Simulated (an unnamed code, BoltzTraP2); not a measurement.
# Carriers in RbCuF2 (invented, alpha-NaFeO2 type)

Aim: where do the bands of RbCuF2 (invented, alpha-NaFeO2 type) have their extrema, how heavy are electrons and holes, and what Seebeck coefficient follows?

Main program and level: unnamed code; DFT LDA, scalar-relativistic, plane waves, PAW.

Report form: the programs' logs are mostly left out.

## 1. Set-up

Symmetry: R-3m, No. 166, trigonal system. The conventional cell has a = 3.500 Å, b = 3.500 Å, c = 17.147 Å, α = 90.00°, β = 90.00°, γ = 120.00°. Rb has 6 F at 2.47 to 2.48 Å nearest. Nearest to Cu lie 6 F at 2.47 to 2.48 Å. F has 3 Cu at 2.47 to 2.48 Å and 3 Rb at 2.47 to 2.48 Å nearest. Farther neighbours and most contacts between anions are not listed.

## 2. A first look on a coarse mesh

A coarse mesh with broad smearing shows cheaply whether there is a gap and how far the cell is from rest. The later settings follow from it.

The input, input.yaml:

```yaml
crystal:
  lattice:
    - [1.750089, 1.010415, 5.715768]
    - [-1.750089, 1.010415, 5.715768]
    - [0.0, -2.020829, 5.715768]
  atoms:
    - { symbol: Rb, position: [1.0, 0.0, 0.0] }
    - { symbol: Cu, position: [0.5, 0.5, 0.5] }
    - { symbol: F, position: [0.25, 0.25, 0.25] }
    - { symbol: F, position: [0.75, 0.75, 0.75] }
kpoints:
  mp_grid: { grid: [6, 6, 6] }
hamiltonian:
  xc: lda
scf:
  occupations: { method: gaussian, width: 0.1 }
output:
  forces: true
  stress: true
  eigenvalues: true
```

Launch:

```
dft run input.yaml --threads 2 --pin off --max-ram 5120MiB --backend cpu --events-out ev --progress --plain --runs-dir out
```

Elapsed: 1.4 s, on 2 threads of Arm Neoverse V2, shared host; peak memory 0.34 GiB; 2.5 s of CPU time.

Numbers from this step:

```
free energy                         : -11314.0393 eV
energy at zero smearing             : -11314.0387 eV
smearing term TS                    : 0.001159 eV
pressure                            : 1.893 GPa
energy per atom                     : -2828.5097 eV
volume per atom                     : 15.16 Å³
VBM k                               : 0, 0, -0.5
CBM k                               : 0, 0, 0
gap on the ground-state mesh        : 0.1841 eV
direct gap on the ground-state mesh : 0.3024 eV
```

Force by atom:

| atom | x (eV/Å) | y (eV/Å) | z (eV/Å) | size |
| --- | --- | --- | --- | --- |
| Rb1 | 0.00 | 0.00 | 0.00 | 0.00 |
| Cu2 | 0.00 | 0.00 | 0.00 | 0.00 |
| F3 | 0.00 | 0.00 | -2.14 | 2.14 |
| F4 | 0.00 | 0.00 | 2.14 | 2.14 |

The cell starts compressed (1.9 GPa), and the mesh shows a gap of 0.18 eV.

## 3. Rough relaxation

The start is far from rest, so a rough relaxation on the coarse mesh comes first.

input.yaml: that of step 2 with these lines changed.

```diff
@@ -20 +20,6 @@
   eigenvalues: true
+relax:
+  adjacent_minimum: "off"
+  f_tol: 0.05
+  max_steps: 80
+  cell: { stress_tol: 0.5 }
```

The job ended after 8.7 s (2 threads; peak memory 0.35 GiB; 17 s of CPU time).

Step by step:

| step | energy less that of the first step (eV) | largest force component (eV/Å) | pressure (GPa) | volume (Å³) |
| --- | --- | --- | --- | --- |
| 1 | 0.0000 | 2.1423 | 1.89 | 60.64 |
| 2 | -0.6038 | 1.0191 | -2.98 | 61.50 |
| 3 | -0.8865 | 0.0627 | 1.27 | 56.37 |
| 4 | -0.9057 | 0.0798 | 0.26 | 57.02 |
| 5 | -0.9112 | 0.0082 | 0.08 | 57.00 |
| 6* | -0.9027 | 0.0086 | -0.19 | 57.00 |

Relaxation steps marked * repeat the geometry before them on a plane-wave basis chosen anew for their cell, so energy and pressure can jump there.

The run keeps the 12 symmetry operations that it works with, so distortions that break them were not tested.

| conventional cell, symmetrised | before | after | change |
| --- | --- | --- | --- |
| a (Å) | 3.500 | 3.493 | -0.2 % |
| b (Å) | 3.500 | 3.493 | -0.2 % |
| c (Å) | 17.147 | 16.182 | -5.6 % |
| volume (Å³/atom) | 15.16 | 14.25 | -6.0 % |

The atoms that moved most (Å, as changes of fractional coordinates times the final cell):

| atom | dx | dy | dz | length |
| --- | --- | --- | --- | --- |
| F4 | 0.000 | 0.000 | 0.405 | 0.405 |
| F3 | 0.000 | 0.000 | -0.405 | 0.405 |

Final coordinates:

```xyz
4
Lattice="1.7466 1.0084 5.3939 -1.7466 1.0084 5.3939 0.0000 -2.0168 5.3939" Properties=species:S:1:pos:R:3 pbc="T T T"
Rb    1.7466    1.0084    5.3939
Cu    0.0000    0.0000    8.0908
F     0.0000    0.0000    3.6399
F     0.0000    0.0000   12.5418
```

This step gave:

* free energy: -11314.9421 eV
* energy at zero smearing: -11314.9419 eV
* pressure: -0.1894 GPa
* energy per atom: -2828.7355 eV
* volume per atom: 14.25 Å³
* VBM k: -0.5, -0.5, -0.5
* gap on the ground-state mesh: 0.2631 eV
* direct gap on the ground-state mesh: 0.2973 eV

The relaxation ends with a largest force component of 0.0086 eV/Å and a pressure of -0.19 GPa.

## 4. Relaxation

Band edges move by tens of meV for each per cent of volume, so cell and ions are relaxed before anything is read from the bands.

The input, input.yaml:

```yaml
crystal:
  lattice:
    - [1.7466358079, 1.0084208112, 5.3938964685]
    - [-1.7466358079, 1.0084208112, 5.3938964685]
    - [0.0, -2.0168411505, 5.3938965567]
  atoms:
    - { symbol: Rb, position: [1.0, 0.0, 0.0] }
    - { symbol: Cu, position: [0.5, 0.5, 0.5] }
    - { symbol: F, position: [0.2249413397, 0.2249413397, 0.2249413397] }
    - { symbol: F, position: [0.7750586603, 0.7750586603, 0.7750586603] }
kpoints:
  mp_grid: { grid: [12, 12, 12] }
hamiltonian:
  xc: lda
scf:
  occupations: { method: gaussian, width: 0.01 }
output:
  forces: true
  stress: true
  eigenvalues: true
relax:
  adjacent_minimum: "off"
  f_tol: 0.005
  max_steps: 80
  cell: { stress_tol: 0.05 }
```

The job ended after 25 s (2 threads; peak memory 0.5 GiB).

The steps of the relaxation:

| step | energy less that of the first step (eV) | largest force component (eV/Å) | pressure (GPa) | volume (Å³) |
| --- | --- | --- | --- | --- |
| 1 | 0.0000 | 0.0088 | -0.19 | 57.00 |
| 2 | -0.0011 | 0.0225 | 0.13 | 56.75 |
| 3 | -0.0009 | 0.0045 | 0.00 | 56.85 |
| 4* | -0.0003 | 0.0045 | -0.02 | 56.85 |

Relaxation steps marked * repeat the geometry before them on a plane-wave basis chosen anew for their cell, so energy and pressure can jump there.

The run keeps the 12 symmetry operations that it works with, so distortions that break them were not tested.

| conventional cell, symmetrised | before | after | change |
| --- | --- | --- | --- |
| a (Å) | 3.493 | 3.495 | +0.1 % |
| b (Å) | 3.493 | 3.495 | +0.1 % |
| c (Å) | 16.182 | 16.121 | -0.4 % |
| volume (Å³/atom) | 14.25 | 14.21 | -0.3 % |

Final coordinates:

```xyz
4
Lattice="1.7475 1.0089 5.3736 -1.7475 1.0089 5.3736 0.0000 -2.0179 5.3736" Properties=species:S:1:pos:R:3 pbc="T T T"
Rb    1.7475    1.0089    5.3736
Cu    0.0000    0.0000    8.0603
F     0.0000    0.0000    3.6268
F     0.0000    0.0000   12.4939
```

This step gave:

```yaml
free_energy: -11314.9424 eV
pressure: -0.01857 GPa
energy_per_atom: -2828.7356 eV
volume_per_atom: 14.21 Å³
gap_on_the_ground_state_mesh: 0.2744 eV
direct_gap_on_the_ground_state_mesh: 0.3090 eV
```

The cell shrank by 0.3 % in volume.

## 5. Tight relaxation

The runs that follow take small differences, which need a base closer to rest than an ordinary relaxation gives.

The input, input.yaml:

```yaml
crystal:
  lattice:
    - [1.7475119816, 1.0089266697, 5.3735585219]
    - [-1.7475119816, 1.0089266697, 5.3735585219]
    - [0.0, -2.0178528693, 5.3735586102]
  atoms:
    - { symbol: Rb, position: [1.0, 0.0, 0.0] }
    - { symbol: Cu, position: [0.5, 0.5, 0.5] }
    - { symbol: F, position: [0.2249763021, 0.2249763021, 0.2249763021] }
    - { symbol: F, position: [0.7750236979, 0.7750236979, 0.7750236979] }
kpoints:
  mp_grid: { grid: [12, 12, 12] }
hamiltonian:
  xc: lda
scf:
  occupations: { method: fixed }
output:
  forces: true
  stress: true
  eigenvalues: true
relax:
  adjacent_minimum: "off"
  f_tol: 0.001
  max_steps: 60
  cell: { stress_tol: 0.01 }
```

It took 32 s on 2 threads; peak memory 0.5 GiB; 63 s of CPU time.

The steps of the relaxation:

| step | energy less that of the first step (eV) | largest force component (eV/Å) | pressure (GPa) | volume (Å³) |
| --- | --- | --- | --- | --- |
| 1 | 0.0000 | 0.0045 | -0.02 | 56.85 |
| 2 | -0.0001 | 0.0030 | 0.00 | 56.83 |
| 3 | -0.0001 | 0.0012 | -0.01 | 56.83 |
| 4 | -0.0001 | 0.0002 | 0.00 | 56.82 |
| 5* | 0.0000 | 0.0002 | 0.00 | 56.82 |

Relaxation steps marked * repeat the geometry before them on a plane-wave basis chosen anew for their cell, so energy and pressure can jump there.

The run keeps the 12 symmetry operations that it works with, so distortions that break them were not tested.

| conventional cell, symmetrised | before | after | change |
| --- | --- | --- | --- |
| a (Å) | 3.495 | 3.496 | +0.0 % |
| b (Å) | 3.495 | 3.496 | +0.0 % |
| c (Å) | 16.121 | 16.102 | -0.1 % |
| volume (Å³/atom) | 14.21 | 14.21 | -0.0 % |

The relaxed structure:

```xyz
4
Lattice="1.7482 1.0093 5.3672 -1.7482 1.0093 5.3672 0.0000 -2.0187 5.3672" Properties=species:S:1:pos:R:3 pbc="T T T"
Rb    1.7482    1.0093    5.3672
Cu    0.0000    0.0000    8.0508
F     0.0000    0.0000    3.6212
F     0.0000    0.0000   12.4804
```

Numbers from this step:

* free energy: -11314.9423 eV
* pressure: -0.002035 GPa
* gap on the ground-state mesh: 0.2761 eV
* direct gap on the ground-state mesh: 0.3107 eV

The cell shrank by 0.0 % in volume.

## 6. Band mesh and path

Transport needs the bands over the whole zone. They are solved at fixed density on 18×18×18 points, with empty bands.

The input, input.yaml:

```yaml
crystal:
  lattice:
    - [1.7482322547, 1.0093425194, 5.3671675495]
    - [-1.7482322547, 1.0093425194, 5.3671675495]
    - [0.0, -2.0186845692, 5.3671676379]
  atoms:
    - { symbol: Rb, position: [1.0, 0.0, 0.0] }
    - { symbol: Cu, position: [0.5, 0.5, 0.5] }
    - { symbol: F, position: [0.2248952731, 0.2248952731, 0.2248952731] }
    - { symbol: F, position: [0.7751047269, 0.7751047269, 0.7751047269] }
kpoints:
  mp_grid: { grid: [12, 12, 12] }
  band_path:
    path:
      - [[0.0, 0.0, 0.0], [0.5, 0.5, 0.5], [0.80975596, 0.19024404, 0.5]]
      - [[0.5, -0.19024404, 0.19024404], [0.5, 0.0, 0.0], [0.0, 0.0, 0.0], [0.34512202, -0.34512202, 0.0]]
      - [[0.65487798, 0.0, 0.34512202], [0.5, 0.0, 0.5], [0.0, 0.0, 0.0]]
    npoints: 8
hamiltonian:
  xc: lda
scf:
  occupations: { method: gaussian, width: 0.01 }
  n_extra_bands: 10
output:
  eigenvalues: true
  boltztrap: { nscf_kmesh: [18, 18, 18] }
checkpoint:
  read: start.run
  write: ck
  compress: false
  write_wavefunctions: false
  write_every: 100000
```

It took 21 s on 2 threads; peak memory 0.67 GiB; 42 s of CPU time.

The electronic bands at the labelled points (eV, zero at the Fermi level of the run; v1 is the highest filled band, c1 the lowest empty one):

| point | v4 | v3 | v2 | v1 | c1 | c2 | c3 |
| --- | --- | --- | --- | --- | --- | --- | --- |
| Γ | -1.20 | -1.20 | -0.17 | -0.17 | 0.14 | 3.54 | 4.98 |
| halfway | -1.19 | -1.19 | -0.16 | -0.16 | 0.64 | 3.13 | 4.50 |
| T | -1.17 | -1.17 | -0.14 | -0.14 | 1.69 | 2.17 | 4.08 |
| halfway | -1.14 | -1.04 | -0.45 | -0.27 | 2.30 | 3.72 | 5.07 |
| H2 | -1.00 | -0.96 | -0.53 | -0.48 | 3.57 | 4.58 | 6.43 |
| jump to H0 | -1.00 | -0.96 | -0.53 | -0.48 | 3.57 | 4.58 | 6.43 |
| halfway | -1.03 | -0.95 | -0.55 | -0.44 | 3.23 | 3.99 | 5.52 |
| L | -1.10 | -0.93 | -0.55 | -0.29 | 2.40 | 4.01 | 4.77 |
| halfway | -1.12 | -1.04 | -0.42 | -0.25 | 1.79 | 3.31 | 5.25 |
| Γ | -1.20 | -1.20 | -0.17 | -0.17 | 0.14 | 3.54 | 4.98 |
| halfway | -1.08 | -1.03 | -0.44 | -0.34 | 2.35 | 3.54 | 5.10 |
| S0 | -0.99 | -0.96 | -0.53 | -0.49 | 3.64 | 4.48 | 6.35 |
| jump to S2 | -0.99 | -0.96 | -0.53 | -0.49 | 3.64 | 4.48 | 6.35 |
| halfway | -1.09 | -0.94 | -0.58 | -0.36 | 2.97 | 5.10 | 5.47 |
| F | -1.15 | -0.94 | -0.60 | -0.31 | 2.61 | 4.55 | 5.73 |
| halfway | -1.12 | -1.05 | -0.37 | -0.23 | 1.94 | 3.73 | 4.58 |
| Γ | -1.20 | -1.20 | -0.17 | -0.17 | 0.14 | 3.54 | 4.98 |

On this path the gap is indirect, 0.28 eV, with the valence top at T and the conduction bottom at Γ. The least direct gap is 0.31 eV.

## 7. Effective masses

Central differences along 13 directions give the curvature at each extremum. Two step lengths are used, which the caption names.

input.yaml, the sections that differ from step 6:

```yaml
kpoints:
  mp_grid: { grid: [12, 12, 12] }
output:
  eigenvalues: true
  eigenstates:
    kpoints:
      - [0.0, 0.0, 0.0]
      - [0.002225918, -0.002225918, 0.0]
      - [0.001285135, 0.001285135, -0.002570269]
      - [0.00683369, 0.00683369, 0.00683369]
      - [0.00248269, -0.000665234, -0.001817455]
      - [0.000665234, -0.00248269, 0.001817455]
      - [0.006406111, 0.003258186, 0.004832149]
      - [-0.003258186, -0.006406111, -0.004832149]
      [... 98 more points cut here ...]
# crystal, hamiltonian, scf, checkpoint: as in step 6
```

The job ended after 8.6 s (2 threads; peak memory 0.49 GiB).

Numbers from this step:

```yaml
gap: 0.2761 eV
least_direct_gap_at_the_extrema: 0.3107 eV
```

Principal masses from central differences at 0.008 and 0.03 1/Å; none where several bands meet, where no mass tensor could be fitted or where the gap at the point is too small for a parabola. Band extrema:

| band | point | k1 | k2 | k3 | valleys in the zone | degeneracy | E - E_VBM (eV) | direct gap there (eV) | m1 (m_e) | m2 (m_e) | m3 (m_e) | DOS mass of one valley (m_e) | conductivity mass (m_e) | non-parabolicity (1/eV) |
| --- | --- | --- | --- | --- | --- | --- | --- | --- | --- | --- | --- | --- | --- | --- |
| conduction | Γ | 0 | 0 | 0 | 1 | 1 | 0.2761 | 0.3107 | 0.521 | 0.522 | 0.649 | 0.561 | 0.558 | - |
| valence | T | -0.5 | -0.5 | -0.5 | 1 | 2 | 0 | 1.828 | - | - | - | - | - | - |

Cartesian directions of the cell. Directional masses, by row:

| band | point | branch from the edge | offset from the edge (eV) | m along 100 (m_e) | m along 010 (m_e) | m along 001 (m_e) | m along 110 (m_e) | m along 101 (m_e) | m along 011 (m_e) | m along 111 (m_e) |
| --- | --- | --- | --- | --- | --- | --- | --- | --- | --- | --- |
| conduction | Γ | 1 | 0 | 0.522 | 0.521 | 0.65 | 0.521 | 0.578 | 0.578 | 0.558 |
| valence | T | 1 | 0 | 6.18 | 6.17 | 15.2 | 6.17 | 9.51 | 6.21 | 10.4 |
| valence | T | 2 | 0 | 1.55 | 1.55 | 15.2 | 1.55 | 2.74 | 3.23 | 2.05 |

The band alignment (eV, zero at the valence-band maximum):

|  | energy (eV) |
| --- | --- |
| conduction Γ | 0.28 |
| valence T | 0.00 |
| valence T | 0.00 |

The refined gap is 0.276 eV, within a few meV of the value on the ground-state mesh.

[end of part 1 of 2]

[Launcher and loader lines and one remark on files are left out of these logs.]

[Logs are printed without paths, hosts, clocks, repeated set-up lines and the standing remarks that a program may print on its own settings, such as how far it seeks lower states.]

[Hosts, paths, dates, database ids (printed as entryN), source tags and the programs' standing remarks are cut or masked in the printed files.]
